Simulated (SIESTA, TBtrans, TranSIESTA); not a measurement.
# Transport through 11 atomic layers of AlAs(001), As-terminated, between Al(100) leads (relaxed at zero bias, lead layers held), part 3 of 3

A study of how the conductance of 11 atomic layers of AlAs(001), As-terminated, between Al(100) leads (relaxed at zero bias, lead layers held) changes with the level of theory. The current runs along the third cell vector; the first and last atoms are layers of the leads.

SIESTA 5.4.2, TranSIESTA 5.4.2 and TBtrans 5.4.2; PBE, numerical atomic orbitals (DZP), PseudoDojo norm-conserving files converted to PSML; other levels are named step by step (the session's first sound run).

So far, conductance (G₀): step 6 (T(E) at 0 V) 0.00594. Also open channels of the lead: step 6 3.17.

## (8) Transmission at zero bias

This step: PBE, numerical atomic orbitals (SZP), PseudoDojo norm-conserving files converted to PSML; Hamiltonian of the periodic cell between leads' self-energies (TBtrans 5.4.2).

Input file TBT.fdf:

```
TS.Voltage 0 eV
TBT.HS DEV.TSHS
%block TBT.k
  12 0 0 0.0
  0 12 0 0.0
  0 0 1 0.0
%endblock TBT.k
%block TBT.Contour.line
  from -0.62 eV to 0.62 eV
  delta 0.04 eV
  method mid-rule
%endblock TBT.Contour.line
TBT.T.Bulk true
TBT.DOS.Gf true
TBT.T.Eig 0
TBT.Elecs.Eta 0.0001 eV
%include DEV.fdf
```

Launch:

```console
$ OMP_NUM_THREADS=1 mpirun -n 4 tbtrans TBT.fdf > szp.tbt0.out
```

What it wrote:

```text
[set-up: chosen lines alone; mixer, timer, moment and ruler lines and repeats of a warning are left out throughout]
                           *  WELCOME TO TBtrans  *
reinit: Reading from file TBT.fdf
reinit: System Label: DEV
tbt: Number of transport k-points = 74
tbt: Electronic temperature (reference)             =  300.0000 K
tbt: No applied bias
tbt:           >> Electrodes <<
tbt: >> Left
tbt:   Chemical shift                               =    0.000000 eV
tbt:   Electronic temperature                       =  300.000000 K
[...]
tbt:   Electronic temperature                       =  300.000000 K
tbt:   Electrode self-energy imaginary Eta          =  0.1000E-03 eV
ts:              >> TBtrans contour <<
 Left principal cell is perfect!
 Right principal cell is perfect!
Region (21): [A]-device
  [ 9 -- 29 ]
  [ 1 -- 8 ]
  [ 9 -- 14 ]
  [ 30 -- 37 ]
  [ 23 -- 29 ]
Region (4): [TRI] device region
tbt: [memory] sum of electrode and sparse: 14.951 MB
tbt: Estimated file size of DEV.TBT.nc: 3.210 MB
[...]
Currents (ensure entire Fermi function window):
Left -> Right, V [V] / I [A]:  0.00000     V /  0.00000     A
Left -> Right, V [V] / P [W]:  0.00000     V /  0.00000     W
```

The job ended after 53 s (4 MPI ranks of Arm Neoverse N1, shared host; peak memory 0.26 GiB).

One spin. The transmission by energy, zero at the Fermi level:

```
energy (eV)  transmission
     -0.600       0.00234
     -0.560       0.00208
     -0.520       0.00223
     -0.480       0.00225
     -0.440       0.00238
     -0.400       0.00285
     -0.360       0.00418
     -0.320       0.00561
     -0.280       0.00679
     -0.240       0.00925
     -0.200       0.00703
     -0.160       0.00886
     -0.120        0.0104
     -0.080       0.00609
     -0.040       0.00541
      0.000       0.00497
      0.040       0.00469
      0.080       0.00561
      0.120       0.00538
      0.160       0.00637
      0.200       0.00707
      0.240       0.00726
      0.280       0.00827
      0.320        0.0102
      0.360        0.0111
      0.400        0.0147
      0.440        0.0198
      0.480        0.0200
      0.520        0.0211
      0.560        0.0267
      0.600        0.0372
```

The conductance is 0.00526 G0, 11 % under that of the case periodic cell. Per area that is a resistance of 0.401 Ω µm².

## (9) The junction at zero bias, case functional LDA, periodic cell

This step: LDA, numerical atomic orbitals (DZP), PseudoDojo norm-conserving files converted to PSML; periodic run of the junction (SIESTA 5.4.2).

Changed here: functional LDA, periodic cell. The functional moves the levels of the channel against the Fermi level. The electrode was run again at this level first.

Input file DEV.fdf:

```
SystemLabel DEV
NumberOfAtoms 37
NumberOfSpecies 2
%block ChemicalSpeciesLabel
  1 13 Al
  2 33 As
%endblock ChemicalSpeciesLabel
LatticeConstant 1.0 Ang
%block LatticeVectors
  4.040000 0.000000 0.000000
  0.000000 4.040000 0.000000
  0.000000 0.000000 41.479798
%endblock LatticeVectors
AtomicCoordinatesFormat Ang
%block AtomicCoordinatesAndAtomicSpecies
  0.000000 0.000000 1.010000 1
  2.020000 2.020000 1.010000 1
  2.020000 0.000000 3.030000 1
  0.000000 2.020000 3.030000 1
  0.000000 0.000000 5.050000 1
  2.020000 2.020000 5.050000 1
  2.020000 0.000000 7.070000 1
  0.000000 2.020000 7.070000 1
  0.000000 0.000000 8.920455 1
  2.020000 2.020000 9.006023 1
  2.020000 0.000000 10.750033 1
  0.000000 2.020000 10.945330 1
  -0.000000 -0.000000 12.684081 2
  2.020000 -0.000000 14.151825 1
  2.020000 2.020000 15.548053 2
  0.000000 2.020000 16.948656 1
  -0.000000 -0.000000 18.339592 2
  2.020000 -0.000000 19.729881 1
  2.020000 2.020000 21.121022 2
  -0.000000 2.020000 22.511427 1
  -0.000000 0.000000 23.912558 2
  2.020000 -0.000000 25.309892 1
  2.020000 2.020000 26.779781 2
  2.020000 -0.000000 28.716004 1
  0.000000 2.020000 28.519580 1
  0.000000 0.000000 30.471715 1
  2.020000 2.020000 30.563578 1
  2.020000 0.000000 32.442789 1
  -0.000000 2.020000 32.457539 1
  0.000000 0.000000 34.409798 1
  2.020000 2.020000 34.409798 1
  2.020000 0.000000 36.429798 1
  0.000000 2.020000 36.429798 1
  0.000000 0.000000 38.449798 1
  2.020000 2.020000 38.449798 1
  2.020000 0.000000 40.469798 1
  0.000000 2.020000 40.469798 1
%endblock AtomicCoordinatesAndAtomicSpecies
XC.Functional LDA
XC.Authors PW92
PAO.BasisSize DZP
PAO.EnergyShift 0.01 Ry
PAO.SplitNorm 0.15
Mesh.Cutoff 250 Ry
ElectronicTemperature 300 K
Spin non-polarized
MaxSCFIterations 200
SCF.MustConverge true
SCF.DM.Tolerance 0.0001
SCF.H.Tolerance 0.001 eV
SCF.Mixer.Method Pulay
SCF.Mixer.Weight 0.05
SCF.Mixer.History 10
WriteMullikenPop 1
%block kgrid.MonkhorstPack
  6 0 0 0.0
  0 6 0 0.0
  0 0 2 0.0
%endblock kgrid.MonkhorstPack
%block TS.Elecs
  Left
  Right
%endblock TS.Elecs
%block TS.Elec.Left
  HS ELEC.TSHS
  DM-init bulk
  chemical-potential Left
  semi-inf-direction -A3
  electrode-position 1
  bulk true
  Eta 0.0001 eV
  Out-of-core true
  tbt.Out-of-core false
%endblock TS.Elec.Left
%block TS.Elec.Right
  HS ELEC.TSHS
  DM-init bulk
  chemical-potential Right
  semi-inf-direction +A3
  electrode-position end -1
  bulk true
  Eta 0.0001 eV
  Out-of-core true
  tbt.Out-of-core false
%endblock TS.Elec.Right
%block TS.ChemPots
  Left
  Right
%endblock TS.ChemPots
%block TS.ChemPot.Left
  mu V/2
  contour.eq
    begin
      C-Left
      T-Left
    end
%endblock TS.ChemPot.Left
%block TS.Contour.C-Left
  part circle
  from -60.0 eV + V/2 to -10 kT + V/2
  points 40
  method g-legendre
%endblock TS.Contour.C-Left
%block TS.Contour.T-Left
  part tail
  from prev to inf
  points 10
  method g-fermi
%endblock TS.Contour.T-Left
%block TS.ChemPot.Right
  mu -V/2
  contour.eq
    begin
      C-Right
      T-Right
    end
%endblock TS.ChemPot.Right
%block TS.Contour.C-Right
  part circle
  from -60.0 eV - V/2 to -10 kT - V/2
  points 40
  method g-legendre
%endblock TS.Contour.C-Right
%block TS.Contour.T-Right
  part tail
  from prev to inf
  points 10
  method g-fermi
%endblock TS.Contour.T-Right
TS.Elecs.Neglect.Principal true
TS.Contours.Eq.Pole 2.5 eV
%block TS.Contours.nEq
  neq
%endblock TS.Contours.nEq
%block TS.Contour.nEq.neq
  part line
  from -|V|/2 - 5 kT to |V|/2 + 5 kT
  delta 0.02 eV
  method mid-rule
%endblock TS.Contour.nEq.neq
Diag.ParallelOverK true
SaveElectrostaticPotential true
DM.UseSaveDM true
SolutionMethod diagon
TS.HS.Save true
```

Launch:

```console
$ OMP_NUM_THREADS=1 mpirun -n 4 siesta DEV.fdf > lda.scf0.out
```

What it wrote:

```text
[...]
initatomlists: Number of atoms, orbitals, and projectors:     37   511   666
siesta: k-grid: Number of k-points = 46
Attempting to read DM from file... Failed...
InitMesh: MESH = 40 x 40 x 400 = 640000
[...]
iscf     Eharris(eV)        E_KS(eV)     FreeEng(eV)     dDmax    Ef(eV) dHmax(eV)
[...]
scf:   20   -19289.394126   -19289.394122   -19289.412194  0.000094 -4.436105  0.002011
   scf:   21   -19289.394125   -19289.394124   -19289.412196  0.000089 -4.436033  0.001965
   scf:   22   -19289.394125   -19289.394124   -19289.412196  0.000013 -4.436018  0.001670
   scf:   23   -19289.394128   -19289.394126   -19289.412197  0.000045 -4.435987  0.000632
[...]
SCF Convergence by DM+H criterion
max |DM_out - DM_in|         :     0.0000447399
max |H_out - H_in|      (eV) :     0.0006318475
SCF cycle converged after 23 iterations
siesta:         Total =  -19289.394126
siesta:         Fermi =      -4.435987
Job completed
```

Wall time 7.2 min (4 MPI ranks); peak memory 1.8 GiB.

Counted from each run's Fermi level, the end layer's on-site energies lie 0.077 eV from those of the bulk electrode, a step that scatters a little.

## (10) Transmission at zero bias

This step: LDA, numerical atomic orbitals (DZP), PseudoDojo norm-conserving files converted to PSML; Hamiltonian of the periodic cell between leads' self-energies (TBtrans 5.4.2).

TBT.fdf is that of step 8.

Launch:

```console
$ OMP_NUM_THREADS=1 mpirun -n 4 tbtrans TBT.fdf > lda.tbt0.out
```

What it wrote:

```text
[set-up: chosen lines alone; mixer, timer, moment and ruler lines and repeats of a warning are left out throughout]
                           *  WELCOME TO TBtrans  *
reinit: Reading from file TBT.fdf
reinit: System Label: DEV
tbt: Number of transport k-points = 74
tbt: Electronic temperature (reference)             =  300.0000 K
tbt: No applied bias
tbt:           >> Electrodes <<
tbt: >> Left
tbt:   Chemical shift                               =    0.000000 eV
tbt:   Electronic temperature                       =  300.000000 K
[...]
tbt:   Electronic temperature                       =  300.000000 K
tbt:   Electrode self-energy imaginary Eta          =  0.1000E-03 eV
ts:              >> TBtrans contour <<
 Left principal cell is perfect!
 Right principal cell is perfect!
Region (21): [A]-device
  [ 9 -- 29 ]
  [ 1 -- 8 ]
  [ 9 -- 14 ]
  [ 30 -- 37 ]
  [ 23 -- 29 ]
Region (4): [TRI] device region
tbt: [memory] sum of electrode and sparse: 24.684 MB
tbt: Estimated file size of DEV.TBT.nc: 4.506 MB
[...]
Currents (ensure entire Fermi function window):
Left -> Right, V [V] / I [A]:  0.00000     V /  0.00000     A
Left -> Right, V [V] / P [W]:  0.00000     V /  0.00000     W
```

Wall time 2.5 min (4 MPI ranks); peak memory 0.27 GiB.

One spin. Transmission against energy, zero at the Fermi level:

```
energy (eV)  transmission
     -0.600       0.00351
     -0.560       0.00351
     -0.520       0.00329
     -0.480       0.00329
     -0.440       0.00654
     -0.400       0.00619
     -0.360       0.00718
     -0.320       0.00894
     -0.280       0.00812
     -0.240       0.00931
     -0.200        0.0124
     -0.160        0.0143
     -0.120       0.00807
     -0.080       0.00764
     -0.040       0.00725
      0.000       0.00674
      0.040       0.00667
      0.080       0.00765
      0.120       0.00797
      0.160       0.00841
      0.200       0.00974
      0.240        0.0101
      0.280        0.0142
      0.320        0.0147
      0.360        0.0227
      0.400        0.0262
      0.440        0.0298
      0.480        0.0277
      0.520        0.0378
      0.560        0.0609
      0.600        0.0782
```

The conductance is 0.00706 G0, 19 % over that of the case periodic cell. Per area that is a resistance of 0.299 Ω µm².

## (11) Self-consistent junction, 0 V

This step: PBE, numerical atomic orbitals (DZP), PseudoDojo norm-conserving files converted to PSML; periodic run of the junction (SIESTA 5.4.2).

 The transverse mesh named in this case acts in the transmission step alone.

Edit DEV.fdf of step 9 so:

```diff
@@ -53,4 +53,4 @@
 %endblock AtomicCoordinatesAndAtomicSpecies
-XC.Functional LDA
-XC.Authors PW92
+XC.Functional GGA
+XC.Authors PBE
 PAO.BasisSize DZP
```

Launch:

```console
$ OMP_NUM_THREADS=1 mpirun -n 4 siesta DEV.fdf > dense.scf0.out
```

What it wrote:

```text
[...]
initatomlists: Number of atoms, orbitals, and projectors:     37   511   666
siesta: k-grid: Number of k-points = 46
Attempting to read DM from file... Failed...
InitMesh: MESH = 40 x 40 x 400 = 640000
[...]
iscf     Eharris(eV)        E_KS(eV)     FreeEng(eV)     dDmax    Ef(eV) dHmax(eV)
[...]
scf:   19   -19266.359028   -19266.359025   -19266.377355  0.000039 -4.210416  0.003510
   scf:   20   -19266.359033   -19266.359030   -19266.377359  0.000078 -4.210258  0.002171
   scf:   21   -19266.359032   -19266.359031   -19266.377361  0.000065 -4.210152  0.001605
   scf:   22   -19266.359033   -19266.359032   -19266.377361  0.000043 -4.210087  0.000841
[...]
SCF Convergence by DM+H criterion
max |DM_out - DM_in|         :     0.0000430197
max |H_out - H_in|      (eV) :     0.0008414399
SCF cycle converged after 22 iterations
siesta:         Total =  -19266.359032
siesta:         Fermi =      -4.210087
Job completed
```

The job ended after 7.4 min (4 MPI ranks; peak memory 1.8 GiB).

Counted from each run's Fermi level, the end layer's on-site energies lie 0.076 eV from those of the bulk electrode, a step that scatters a little.

## (12) T(E) at 0 V (run 2)

This step: PBE, numerical atomic orbitals (DZP), PseudoDojo norm-conserving files converted to PSML; Hamiltonian of the periodic cell between leads' self-energies (TBtrans 5.4.2).

Edit TBT.fdf of step 10 so:

```diff
@@ -3,4 +3,4 @@
 %block TBT.k
-  12 0 0 0.0
-  0 12 0 0.0
+  24 0 0 0.0
+  0 24 0 0.0
   0 0 1 0.0
```

Launch:

```console
$ OMP_NUM_THREADS=1 mpirun -n 4 tbtrans TBT.fdf > dense.tbt0.out
```

What it wrote:

```text
[set-up: chosen lines alone; mixer, timer, moment and ruler lines and repeats of a warning are left out throughout]
                           *  WELCOME TO TBtrans  *
reinit: Reading from file TBT.fdf
reinit: System Label: DEV
tbt: Number of transport k-points = 290
tbt: Electronic temperature (reference)             =  300.0000 K
tbt: No applied bias
tbt:           >> Electrodes <<
tbt: >> Left
tbt:   Chemical shift                               =    0.000000 eV
tbt:   Electronic temperature                       =  300.000000 K
[...]
tbt:   Electronic temperature                       =  300.000000 K
tbt:   Electrode self-energy imaginary Eta          =  0.1000E-03 eV
ts:              >> TBtrans contour <<
 Left principal cell is perfect!
 Right principal cell is perfect!
Region (21): [A]-device
  [ 9 -- 29 ]
  [ 1 -- 8 ]
  [ 9 -- 14 ]
  [ 30 -- 37 ]
  [ 23 -- 29 ]
Region (4): [TRI] device region
tbt: [memory] sum of electrode and sparse: 24.684 MB
tbt: Estimated file size of DEV.TBT.nc: 17.642 MB
[...]
Currents (ensure entire Fermi function window):
Left -> Right, V [V] / I [A]:  0.00000     V /  0.00000     A
Left -> Right, V [V] / P [W]:  0.00000     V /  0.00000     W
```

The job ended after 9.7 min (4 MPI ranks; peak memory 0.28 GiB).

One spin. Transmission against energy, zero at the Fermi level:

```
energy (eV)  transmission
     -0.600       0.00328
     -0.560       0.00303
     -0.520       0.00292
     -0.480       0.00286
     -0.440       0.00286
     -0.400       0.00431
     -0.360       0.00367
     -0.320       0.00426
     -0.280       0.00473
     -0.240       0.00578
     -0.200       0.00710
     -0.160       0.00804
     -0.120       0.00799
     -0.080       0.00821
     -0.040       0.00946
      0.000       0.00670
      0.040       0.00789
      0.080        0.0117
      0.120       0.00965
      0.160       0.00781
      0.200       0.00839
      0.240       0.00901
      0.280        0.0103
      0.320        0.0123
      0.360        0.0174
      0.400        0.0272
      0.440        0.0264
      0.480        0.0313
      0.520        0.0385
      0.560        0.0467
      0.600        0.0622
```

The conductance is 0.00811 G0, 37 % over that of the case periodic cell. That is a thermal mean; T at the Fermi level itself gives 0.00670 G0, and T(E) is not smooth near it. Per area that is a resistance of 0.260 Ω µm².

## (13) Levels compared

This step: transmission of one junction over levels of basis, functional and code, with cost (SIESTA post-processed).

The levels are set side by side. They share one geometry, unless a row names other leads, so they differ by the settings that each row names.

Times from shared hosts. Ladder, by row:

```
                                 level  program  T at E_F, sum over listed spins  conductance (G0)  r.m.s. of T(E) from the first row  core-minutes, all zero-bias steps
                         periodic cell  TBtrans                         0.005679          0.005939                                  0                              37.48
              basis SZP, periodic cell  TBtrans                         0.004974          0.005256                           0.007822                              20.45
         functional LDA, periodic cell  TBtrans                          0.00674          0.007057                            0.00356                              40.86
periodic cell, transverse k mesh 24×24  TBtrans                         0.006702          0.008112                           0.002952                              70.24
```

1e-10 stands for smaller values and for energies where a level's lead has no channel. Table of transmission by energy, zero at the Fermi level:

```
energy (eV)  periodic cell  basis SZP, periodic cell  functional LDA, periodic cell  periodic cell, transverse k mesh …
     -0.600        0.00263                   0.00234                        0.00351                             0.00328
     -0.520        0.00263                   0.00223                        0.00329                             0.00292
     -0.440        0.00302                   0.00238                        0.00654                             0.00286
     -0.360        0.00605                   0.00418                        0.00718                             0.00367
     -0.240        0.00724                   0.00925                        0.00931                             0.00578
     -0.160         0.0112                   0.00886                         0.0143                             0.00804
     -0.080        0.00644                   0.00609                        0.00764                             0.00821
      0.000        0.00568                   0.00497                        0.00674                             0.00670
      0.080        0.00653                   0.00561                        0.00765                              0.0117
      0.160        0.00702                   0.00637                        0.00841                             0.00781
      0.240        0.00873                   0.00726                         0.0101                             0.00901
      0.360         0.0199                    0.0111                         0.0227                              0.0174
      0.440         0.0257                    0.0198                         0.0298                              0.0264
      0.520         0.0318                    0.0211                         0.0378                              0.0385
      0.600         0.0691                    0.0372                         0.0782                              0.0622
```

## (14) Results

```
conductance, periodic cell                                                           : 0.00594 G₀
conductance, basis SZP, periodic cell                                                : 0.00526 G₀
conductance, functional LDA, periodic cell                                           : 0.00706 G₀
conductance, periodic cell, transverse k mesh 24×24                                  : 0.00811 G₀
largest force component left on a free atom in the relaxation shown, at its settings : 0.0579 eV/Å
```

What this shows: The conductance is 0.00594 G0 by periodic cell and spans 0.00526 (basis SZP, periodic cell) to 0.00811 G0 (periodic cell, transverse k mesh 24×24) over the 4 levels of the ladder counted here; side tests aren't counted. So the choice matters moderately. In the case periodic cell the junction passes 0.18 % of what the lead's channels allow, which is tunnelling. Among rungs that give a conductance the cost spans 20 to 70 core-minutes on shared hosts, where costs within about 30 % count as alike and the number of cycles enters too; no other level comes within 10 % of the conductance by periodic cell. In the case periodic cell, transverse k mesh 24×24 T(E) doesn't run one way near the Fermi level; it lies from 0.0067 to 0.012 within 0.08 eV. T(E) is not on one transverse mesh throughout (12×12 and 24×24), so differences between cases hold the meshes' errors too. The barrier is strained to the lead's lattice, with one termination and registry; semilocal functionals give it too small a gap. Of the session's 16 records, 4 are not shown: repeated electrode runs and relaxations, cycles of the same form as earlier ones, some side tests of settings, or summaries that rest on unsound runs.

[Logs are printed without paths, hosts, clocks, repeated set-up lines and the standing remarks that a program may print on its own settings, such as how far it seeks lower states.]

[Hosts, paths, dates, database ids (printed as entryN), source tags and the programs' standing remarks are cut or masked in the printed files.]

[The hand estimate by Mott's formula is printed only where it lies within 25 % of the full integral.]
